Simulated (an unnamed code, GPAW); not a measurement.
## A 12-layer slab of Fe(111): converging a work function

How do cutoff, mesh, smearing and the dipole layer change the work function of a 12-layer slab of Fe(111)?

Method: unnamed-code plane waves; slab in vacuum with a dipole correction, relaxation, in the first sound run; inputs show where later runs differ, in GPAW 26.7.0 and the unnamed code.

Report form: the programs' logs are mostly left out.

### Step 1. The starting structure

The cell holds 12 atoms: 12 Fe. Its edges and angles: a = 4.059 Å, b = 4.059 Å, c = 25.113 Å, α = 90.0°, β = 90.0°, γ = 60.0°. Vacuum lies along c.

### Step 2. Relaxation

The atoms are relaxed first, since the surface dipole, and with it the work function, follows the positions of the outer layers. The lowest 5 atoms are held at bulk positions and keep their forces.

input.yaml

```yaml
crystal:
  lattice:
    - [4.058792924, 0.0, 0.0]
    - [2.029396462, 3.5150177809, 0.0]
    - [0.0, 0.0, 25.1134739992]
  atoms:
    - { symbol: Fe, position: [0.3333333333, 0.3333333333, 0.3185540957], spin: 2.5 }
    - { symbol: Fe, position: [0.6666666667, 0.6666666667, 0.3515442601], spin: 2.5 }
    - { symbol: Fe, position: [0.0, 0.0, 0.3845344245], spin: 2.5 }
    - { symbol: Fe, position: [0.3333333333, 0.3333333333, 0.417524589], spin: 2.5 }
    - { symbol: Fe, position: [0.6666666667, 0.6666666667, 0.4505147534], spin: 2.5 }
    - { symbol: Fe, position: [0.0, 0.0, 0.4835049178], spin: 2.5 }
    - { symbol: Fe, position: [0.3333333333, 0.3333333333, 0.5164950822], spin: 2.5 }
    - { symbol: Fe, position: [0.6666666667, 0.6666666667, 0.5494852466], spin: 2.5 }
    - { symbol: Fe, position: [0.0, 0.0, 0.582475411], spin: 2.5 }
    - { symbol: Fe, position: [0.3333333333, 0.3333333333, 0.6154655755], spin: 2.5 }
    - { symbol: Fe, position: [0.6666666667, 0.6666666667, 0.6484557399], spin: 2.5 }
    - { symbol: Fe, position: [0.0, 0.0, 0.6814459043], spin: 2.5 }
magnetization:
  spin_polarized: true
kpoints:
  mp_grid: { grid: [9, 9, 1] }
hamiltonian:
  xc: pbe
scf:
  occupations: { method: fermi_dirac, width: 0.1 }
efield:
  axis: 3
  dipole_correction: true
  ramp_width: 0.05
relax:
  f_tol: 0.02
  max_steps: 60
  constraints: [{ sites: [0, 1, 2, 3, 4] }]
output:
  write_potential: true
  write_density: true
  volumetric_format: npy
```

Started as:

```bash
> dft run input.yaml --threads 4 --pin off --max-ram 8192MiB --backend cpu --events-out ev --progress --plain --runs-dir out
```

Wall time 4.5 min (4 threads of Arm Neoverse V1, shared host); peak memory 1.6 GiB.

The steps of the relaxation:

```csv
step,energy less that of the first step (eV),largest force component (eV/Å)
1,0.0000,0.7937
2,-0.0983,0.4322
3,-0.1349,0.0950
4,-0.1360,0.0106
5,-0.1360,0.0106
```

Forces are held to the 6 operations that the run works with; a distortion that breaks them can't arise in this run.

The atoms that moved most (Å):

```csv
atom,dx,dy,dz,length
Fe12,0.000,0.000,-0.230,0.230
Fe11,0.000,0.000,-0.163,0.163
Fe9,0.000,0.000,-0.075,0.075
Fe8,0.000,0.000,-0.051,0.051
Fe7,0.000,0.000,-0.028,0.028
Fe6,0.000,0.000,-0.023,0.023
```

Numbers from this step:

```yaml
free_energy: -53761.0189 eV
smearing_term_ts: 0.4599 eV
magnetization: 29.37 μB
absolute_magnetization: 30.74 μB
symmetry_operations: 6
upper_work_function: 3.963 eV
lower_work_function: 3.868 eV
dipole_along_the_normal: -0.007512 e·Å
dipole_field: -0.003794 V/Å
vacuum_level_above: 8.689 eV
vacuum_level_below: 8.593 eV
```

The electrostatic potential energy of an electron (with the applied field's), less the Fermi level, planar mean by z:

z (Å), electrostatic potential energy of an electron (with the applied field's), less the Fermi level, planar mean (eV) and a bar from the least value:
```
        0        3.9 ##############################
        1        3.9 ##############################
        2        3.9 ##############################
        3        3.9 ##############################
        4        3.9 ##############################
        5        3.9 ##############################
        6        3.7 #############################
        7        2.1 ##########################
        8       -7.2 ########
        9       -9.4 ####
       10       -9.8 ###
       11       -9.8 ###
       12       -9.4 ####
       13       -9.3 ####
       14       -9.9 ###
       15       -9.3 ####
       16      -11.5 
       17       -6.7 #########
       18        2.6 ###########################
       19        3.8 ##############################
       20        4.0 ##############################
       21        4.0 ##############################
       22        4.0 ##############################
       23        4.0 ##############################
       24        4.0 ##############################
```

The valence density, planar mean (density) oscillates, so the rows of the table below give means over windows of 0.84 Å about each position, cut where the curve ends. Its maxima inside the range that stand out by 2 % of the span (Å: e/Å³): 8.09: 1.44, 8.79: 1.54, 9.63: 1.55, 10.46: 1.56, 11.30: 1.57, 12.14: 1.57, 12.98: 1.57, 13.81: 1.55, 14.51: 1.55, 15.49: 1.65, 16.04: 1.68, 16.88: 1.50. Its minima: 8.37: 1.12, 9.21: 1.16, 10.05: 1.15, 10.88: 1.15, 11.72: 1.20, 12.56: 1.17, 13.39: 1.22, 14.09: 1.22, 15.07: 1.03, 15.77: 1.57, 16.46: 1.30.

Table of valence density, planar mean by z; means over each step:

```csv
z (Å),density (e/Å³),rho spin (e/Å³)
3.78,3.4e-5,1.4e-5
4.62,2.4e-4,9.6e-5
5.46,0.00168,6.5e-4
6.30,0.0121,0.00468
7.14,0.149,0.0412
7.98,1.16,0.216
8.82,1.34,0.205
9.66,1.35,0.207
10.50,1.35,0.198
11.34,1.37,0.196
12.18,1.37,0.188
13.02,1.38,0.191
13.86,1.38,0.195
14.70,1.30,0.184
15.54,1.51,0.224
16.38,1.47,0.230
17.22,0.811,0.153
18.06,0.0487,0.0158
18.90,0.00577,0.00189
19.74,7.9e-4,2.5e-4
20.58,1.1e-4,3.6e-5
21.42,1.6e-5,5.0e-6
```

Site moment by atom:

```csv
atom,site moment (μB)
Fe1,2.91
Fe2,2.46
Fe3,2.54
Fe4,2.38
Fe5,2.35
Fe6,2.22
Fe7,2.28
Fe8,2.27
Fe9,2.30
Fe10,2.49
Fe11,2.29
Fe12,2.77
```

The relaxation lowered the energy of the cell by 0.136 eV.

### Step 3. The slab's potential

With the geometry fixed, the planar mean of the potential gives the vacuum level on each side.

This step: GPAW, PAW setups; slab in vacuum (GPAW 26.7.0).

run.py

```python
import json
import numpy as np
from ase import Atoms
from gpaw import GPAW, PW

slab = Atoms(
    ['Fe', 'Fe', 'Fe', 'Fe', 'Fe', 'Fe', 'Fe', 'Fe', 'Fe', 'Fe', 'Fe', 'Fe'],
    positions=[
        [2.02940, 1.17167, 8.00000],
        [4.05879, 2.34335, 8.82850],
        [0.00000, 0.00000, 9.65700],
        [2.02940, 1.17167, 10.48549],
        [4.05879, 2.34335, 11.31399],
        [-0.00000, 0.00000, 12.11954],
        [2.02940, 1.17167, 12.94292],
        [4.05879, 2.34335, 13.74834],
        [-0.00000, 0.00000, 14.55325],
        [2.02940, 1.17167, 15.46102],
        [4.05879, 2.34335, 16.12156],
        [-0.00000, 0.00000, 16.88329]],
    cell=[[4.05879, 0.0, 0.0], [2.0294, 3.51502, 0.0], [0.0, 0.0, 25.11347]],
    pbc=[True, True, False],
    magmoms=[2.5, 2.5, 2.5, 2.5, 2.5, 2.5, 2.5, 2.5, 2.5, 2.5, 2.5, 2.5])

slab.calc = GPAW(mode=PW(400), xc='PBE', kpts={'size': (9, 9, 1), 'gamma': True},
                 occupations={'name': 'fermi-dirac', 'width': 0.1}, nbands='160%',
                 convergence={'density': 1e-05}, maxiter=200,
                 poissonsolver={'dipolelayer': 'xy'},
                 symmetry={'tolerance': 1e-3}, txt='slab.txt')
result = {}
energy = slab.get_potential_energy()
fermi = slab.calc.get_fermi_level()
v = slab.calc.get_electrostatic_potential().mean((0, 1)) - fermi
n = slab.calc.get_pseudo_density().mean((0, 1))
L = slab.cell[2, 2]
z = np.arange(len(v)) * L / len(v)
low, high = slab.positions[:, 2].min(), slab.positions[:, 2].max()
below, above = np.interp([low - 5.8, high + 5.8], z, v)
slopes = [np.interp(x, z, np.gradient(v, z)) for x in (low - 5.8, high + 5.8)]
eps = np.array([[slab.calc.get_eigenvalues(k, s) for k in range(len(slab.calc.get_ibz_k_points()))]
                for s in range(slab.calc.get_number_of_spins())]) - fermi
top, bottom = eps[eps < 0].max(), eps[eps > 0].min()
dipole = slab.get_dipole_moment()[2]
print(f'energy {energy:.4f} eV, Fermi level {fermi:.4f} eV, dipole {dipole:.5f} e A')
print(f'potential 5.8 A off the faces, from the Fermi level: lower {below:.4f} eV, upper {above:.4f} eV')
print(f'slope of the potential there: lower {slopes[0]:.5f}, upper {slopes[1]:.5f} eV/A')
print(f'nearest levels on the mesh: {top:.4f} and {bottom:.4f} eV')
print('magnetic moment', round(slab.get_magnetic_moment(), 3))
result.update(energy=energy, fermi=fermi, dipole=dipole, below=below, above=above, slopes=slopes, edges=[top, bottom],
              z=z.tolist(), v=v.tolist(), n=n.tolist(), positions=slab.positions.tolist(),
              forces=slab.get_forces(apply_constraint=False).tolist(), moments=slab.get_magnetic_moments().tolist())
json.dump(result, open('result.json', 'w'))
```

Started as:

```bash
> OMP_NUM_THREADS=1 OPENBLAS_NUM_THREADS=1 python run.py
```

This step gave:

```
dipole along the normal                    : -0.009033 e·Å
levels nearest the Fermi level on the mesh : -9.31e-4, 0.001251 eV from the Fermi level
upper work function                        : 3.972 eV
lower work function                        : 3.877 eV
sum of the site moments                    : 29.04 μB
```

The electrostatic potential energy of an electron (without an applied field's), less the Fermi level, planar mean oscillates, so the rows of the table below give means over windows of 1 Å about each position, cut where the curve ends. Its maxima inside the range that stand out by 2 % of the span (Å: eV): 9.2: -9.11, 10.0: -9.13, 10.9: -9.12, 11.7: -9.40, 12.6: -9.18, 13.3: -9.48, 14.1: -9.41, 15.0: -8.26. Its minima: 8.8: -10.1, 9.6: -10.2, 10.5: -10.2, 11.3: -10.3, 12.1: -10.3, 13.0: -10.3, 13.7: -10.4, 14.5: -9.96, 16.0: -12.0.

Table of electrostatic potential energy of an electron (without an applied field's), less the Fermi level, planar mean by z; means over each step:

```csv
z (Å),"electrostatic potential energy of an electron (without an applied field's), less the Fermi level, planar mean (eV)"
0,3.90
1,3.88
2,3.88
3,3.88
4,3.88
5,3.86
6,3.67
7,1.64
8,-7.18
9,-9.59
10,-9.73
11,-9.75
12,-9.77
13,-9.75
14,-9.89
15,-9.39
16,-11.5
17,-6.77
18,2.27
19,3.81
20,3.96
21,3.97
22,3.97
23,3.97
24,3.97
25,3.96
```

The pseudo valence density, planar mean oscillates, so the rows of the table below give means over windows of 0.84 Å about each position, cut where the curve ends. Its maxima inside the range that stand out by 2 % of the span (Å: e/Å³): 7.95: 0.661, 8.79: 0.763, 9.63: 0.771, 10.46: 0.775, 11.30: 0.781, 12.14: 0.783, 12.98: 0.782, 13.81: 0.773, 14.65: 0.740, 15.49: 0.813, 16.11: 0.836, 16.74: 0.692. Its minima: 8.37: 0.547, 9.21: 0.585, 10.05: 0.581, 10.88: 0.583, 11.72: 0.600, 12.56: 0.591, 13.39: 0.609, 14.23: 0.611, 15.07: 0.552, 15.70: 0.752, 16.53: 0.618.

Pseudo valence density, planar mean against z; means over each step:

```csv
z (Å),"pseudo valence density, planar mean (e/Å³)"
3.78,3.5e-5
4.62,2.5e-4
5.46,0.00173
6.30,0.0124
7.14,0.108
7.98,0.546
8.82,0.665
9.66,0.675
10.50,0.677
11.34,0.685
12.18,0.686
13.02,0.689
13.86,0.689
14.70,0.659
15.54,0.743
16.38,0.718
17.22,0.399
18.06,0.0482
18.90,0.00597
19.74,8.2e-4
20.58,1.2e-4
21.42,1.7e-5
```

Site moment by atom:

```csv
atom,site moment (μB)
Fe1,2.87
Fe2,2.43
Fe3,2.52
Fe4,2.36
Fe5,2.34
Fe6,2.21
Fe7,2.26
Fe8,2.26
Fe9,2.29
Fe10,2.47
Fe11,2.26
Fe12,2.78
```

Force by atom:

```csv
atom,x (eV/Å),y (eV/Å),z (eV/Å),size
Fe1,0.000,0.000,0.697,0.697
Fe2,0.000,0.000,0.489,0.489
Fe3,0.000,0.000,-0.785,0.785
Fe4,0.000,0.000,-0.291,0.291
Fe5,0.000,0.000,-0.306,0.306
Fe6,0.000,0.000,0.003,0.003
Fe7,0.000,0.000,0.004,0.004
Fe8,0.000,0.000,0.001,0.001
Fe9,0.000,0.000,-0.037,0.037
Fe10,0.000,0.000,0.062,0.062
Fe11,0.000,0.000,0.055,0.055
Fe12,0.000,0.000,0.109,0.109
```

The potential is flat to 5.3e-5 eV/Å where it is read, so the vacuum is wide enough. The geometry is the other program's minimum; here the largest force on a free atom is 0.11 eV/Å.

### Step 4. Cutoff 200

The cutoff limits how sharply the smooth valence waves can vary, which tells mostly near the atoms.

run.py, as its differences from that of step 3:

```diff
@@ -24,3 +24,3 @@
 
-slab.calc = GPAW(mode=PW(400), xc='PBE', kpts={'size': (9, 9, 1), 'gamma': True},
+slab.calc = GPAW(mode=PW(200), xc='PBE', kpts={'size': (9, 9, 1), 'gamma': True},
                  occupations={'name': 'fermi-dirac', 'width': 0.1}, nbands='160%',
```

The run finished. A setting was moved off its sound value on purpose, so it serves as a test and not as the result.

The fault put into the input: a cutoff under that of the base run: the energy of the cell lies 20 eV from the base value (ecut = 200).

The two runs compared:

```csv
quantity,this run,sound run,difference
dipole along the normal (e·Å),-0.0073759,-0.0090334,0.00166
upper work function (eV),4.0942,3.9724,0.122
lower work function (eV),3.9529,3.8775,0.0755
sum of the site moments (μB),29.700,29.041,0.658
```

One result that differs is the upper work function, 4.09 eV against 3.97 eV.

### Step 5. Cutoff 300

run.py, as its differences from that of step 4:

```diff
@@ -24,3 +24,3 @@
 
-slab.calc = GPAW(mode=PW(200), xc='PBE', kpts={'size': (9, 9, 1), 'gamma': True},
+slab.calc = GPAW(mode=PW(300), xc='PBE', kpts={'size': (9, 9, 1), 'gamma': True},
                  occupations={'name': 'fermi-dirac', 'width': 0.1}, nbands='160%',
```

The run finished. A setting was moved off its sound value on purpose, so it serves as a test and not as the result.

The fault put into the input: a cutoff under that of the base run: the energy of the cell lies 1.6 eV from the base value (ecut = 300).

The two runs compared:

```csv
quantity,this run,sound run,difference
dipole along the normal (e·Å),-0.0089656,-0.0090334,6.8e-5
upper work function (eV),3.9822,3.9724,0.00987
lower work function (eV),3.8834,3.8775,0.00596
sum of the site moments (μB),28.750,29.041,-0.291
```

### Step 6. Cutoff 700: ecut = 700

run.py, as its differences from that of step 5:

```diff
@@ -24,3 +24,3 @@
 
-slab.calc = GPAW(mode=PW(300), xc='PBE', kpts={'size': (9, 9, 1), 'gamma': True},
+slab.calc = GPAW(mode=PW(700), xc='PBE', kpts={'size': (9, 9, 1), 'gamma': True},
                  occupations={'name': 'fermi-dirac', 'width': 0.1}, nbands='160%',
```

Numbers from this step:

- dipole along the normal: -0.008968 e·Å
- levels nearest the Fermi level on the mesh: -0.001633, 2.93e-4 eV from the Fermi level
- upper work function: 3.968 eV
- lower work function: 3.873 eV
- sum of the site moments: 29.07 μB

The electrostatic potential energy of an electron (without an applied field's), less the Fermi level, planar mean oscillates, so the rows of the table below give means over windows of 0.5 Å about each position, cut where the curve ends. Its maxima inside the range that stand out by 2 % of the span (Å: eV): 9.26: -9.09, 10.05: -9.12, 10.91: -9.11, 11.69: -9.40, 12.56: -9.17, 13.34: -9.44, 14.20: -9.39, 14.99: -8.24. Its minima: 8.87: -10.1, 9.65: -10.2, 10.52: -10.2, 11.30: -10.3, 12.09: -10.3, 12.95: -10.3, 13.73: -10.4, 14.52: -9.98, 16.01: -12.0.

Electrostatic potential energy of an electron (without an applied field's), less the Fermi level, planar mean against z; means over each step:

```csv
z (Å),"electrostatic potential energy of an electron (without an applied field's), less the Fermi level, planar mean (eV)"
0.0,3.90
0.5,3.88
1.0,3.87
1.5,3.87
2.0,3.87
2.5,3.87
3.0,3.87
3.5,3.87
4.0,3.87
4.5,3.87
5.0,3.86
5.5,3.82
6.0,3.69
6.5,3.30
7.0,2.00
7.5,-2.16
8.0,-8.03
8.5,-9.19
9.0,-9.68
9.5,-9.74
10.0,-9.44
10.5,-9.89
11.0,-9.48
11.5,-9.87
12.0,-9.96
12.5,-9.46
13.0,-10.0
13.5,-9.85
14.0,-9.82
14.5,-9.70
15.0,-8.68
15.5,-11.0
16.0,-11.8
16.5,-10.3
17.0,-7.46
17.5,-0.790
18.0,2.55
18.5,3.54
19.0,3.84
19.5,3.93
20.0,3.96
20.5,3.96
21.0,3.97
21.5,3.97
22.0,3.97
22.5,3.97
23.0,3.97
23.5,3.97
24.0,3.97
24.5,3.97
25.0,3.95
```

The pseudo valence density, planar mean oscillates, so the rows of the table below give means over windows of 1 Å about each position, cut where the curve ends. Its maxima inside the range that stand out by 2 % of the span (Å: e/Å³): 8.0: 0.682, 8.8: 0.763, 9.7: 0.757, 10.5: 0.774, 11.3: 0.781, 12.1: 0.781, 12.9: 0.769, 13.8: 0.773, 14.6: 0.761, 15.5: 0.808, 16.2: 0.826, 16.8: 0.709. Its minima: 8.3: 0.560, 9.3: 0.583, 10.0: 0.581, 10.8: 0.595, 11.8: 0.608, 12.6: 0.591, 13.3: 0.603, 14.1: 0.597, 15.1: 0.553, 15.9: 0.747, 16.5: 0.626.

The pseudo valence density, planar mean by z; means over each step:

```csv
z (Å),"pseudo valence density, planar mean (e/Å³)"
4,6.2e-5
5,6.2e-4
6,0.00649
7,0.0790
8,0.532
9,0.669
10,0.686
11,0.689
12,0.682
13,0.679
14,0.694
15,0.670
16,0.762
17,0.513
18,0.0603
19,0.00490
20,4.6e-4
21,4.5e-5
```

Force by atom:

```csv
atom,x (eV/Å),y (eV/Å),z (eV/Å),size
Fe1,0.000,0.000,0.701,0.701
Fe2,0.000,0.000,0.492,0.492
Fe3,0.000,0.000,-0.779,0.779
Fe4,0.000,0.000,-0.293,0.293
Fe5,0.000,0.000,-0.310,0.310
Fe6,0.000,0.000,0.000,0.000
Fe7,0.000,0.000,0.005,0.005
Fe8,0.000,0.000,-0.007,0.007
Fe9,0.000,0.000,-0.042,0.042
Fe10,0.000,0.000,0.050,0.050
Fe11,0.000,0.000,0.065,0.065
Fe12,0.000,0.000,0.120,0.120
```

The upper face's work function is 3.968 eV, against 3.972 eV in the first plane-wave PBE run at this geometry.

### Step 7. K mesh 3×3

The mesh in the plane samples the bands: a metal's Fermi level needs it dense, and band edges must lie on it.

run.py, as its differences from that of step 6:

```diff
@@ -24,3 +24,3 @@
 
-slab.calc = GPAW(mode=PW(700), xc='PBE', kpts={'size': (9, 9, 1), 'gamma': True},
+slab.calc = GPAW(mode=PW(400), xc='PBE', kpts={'size': (3, 3, 1), 'gamma': True},
                  occupations={'name': 'fermi-dirac', 'width': 0.1}, nbands='160%',
```

The run finished with changed settings (kpts = [3, 3]); it serves as a test.

Side by side:

```csv
quantity,this run,sound run,difference
dipole along the normal (e·Å),-0.0082467,-0.0090334,7.9e-4
upper work function (eV),3.9731,3.9724,7.1e-4
lower work function (eV),3.8881,3.8775,0.0106
sum of the site moments (μB),28.904,29.041,-0.137
```

### Step 8. K mesh 5×5

run.py, as its differences from that of step 7:

```diff
@@ -24,3 +24,3 @@
 
-slab.calc = GPAW(mode=PW(400), xc='PBE', kpts={'size': (3, 3, 1), 'gamma': True},
+slab.calc = GPAW(mode=PW(400), xc='PBE', kpts={'size': (5, 5, 1), 'gamma': True},
                  occupations={'name': 'fermi-dirac', 'width': 0.1}, nbands='160%',
```

The run finished with changed settings (kpts = [5, 5]); it serves as a test.

Side by side:

```csv
quantity,this run,sound run,difference
dipole along the normal (e·Å),-0.0089379,-0.0090334,9.6e-5
upper work function (eV),3.9576,3.9724,-0.0148
lower work function (eV),3.8640,3.8775,-0.0135
sum of the site moments (μB),29.141,29.041,0.0998
```

### Step 9. K mesh 14×14: kpts = [14, 14]

run.py, as its differences from that of step 8:

```diff
@@ -24,3 +24,3 @@
 
-slab.calc = GPAW(mode=PW(400), xc='PBE', kpts={'size': (5, 5, 1), 'gamma': True},
+slab.calc = GPAW(mode=PW(400), xc='PBE', kpts={'size': (14, 14, 1), 'gamma': True},
                  occupations={'name': 'fermi-dirac', 'width': 0.1}, nbands='160%',
```

Numbers from this step:

- dipole along the normal: -0.008947 e·Å
- levels nearest the Fermi level on the mesh: -4.57e-4, 7.68e-5 eV from the Fermi level
- upper work function: 3.973 eV
- lower work function: 3.879 eV
- sum of the site moments: 29.05 μB

The upper face's work function is 3.973 eV, against 3.972 eV in the first plane-wave PBE run at this geometry.

### Step 10. Scheme Fermi-Dirac, smearing 0.3

Smearing changes the occupations near the Fermi level, and with them the level itself. Smearing helps the SCF of a metal converge, but it blurs occupations at band edges near the Fermi level.

run.py, as its differences from that of step 9:

```diff
@@ -24,4 +24,4 @@
 
-slab.calc = GPAW(mode=PW(400), xc='PBE', kpts={'size': (14, 14, 1), 'gamma': True},
-                 occupations={'name': 'fermi-dirac', 'width': 0.1}, nbands='160%',
+slab.calc = GPAW(mode=PW(400), xc='PBE', kpts={'size': (9, 9, 1), 'gamma': True},
+                 occupations={'name': 'fermi-dirac', 'width': 0.3}, nbands='160%',
                  convergence={'density': 1e-05}, maxiter=200,
```

This step gave:

```
dipole along the normal                    : -0.007763 e·Å
levels nearest the Fermi level on the mesh : -0.002390, 0.01794 eV from the Fermi level
upper work function                        : 4.091 eV
lower work function                        : 4.012 eV
sum of the site moments                    : 27.43 μB
```

The upper face's work function is 4.091 eV, against 3.972 eV in the first plane-wave PBE run at this geometry.

(Part 1 of 2 ends here.)

[Logs are printed without paths, hosts, clocks, repeated set-up lines and the standing remarks that a program may print on its own settings, such as how far it seeks lower states.]

[Hosts, paths, dates, database ids (printed as entryN), source tags and the programs' standing remarks are cut or masked in the printed files.]
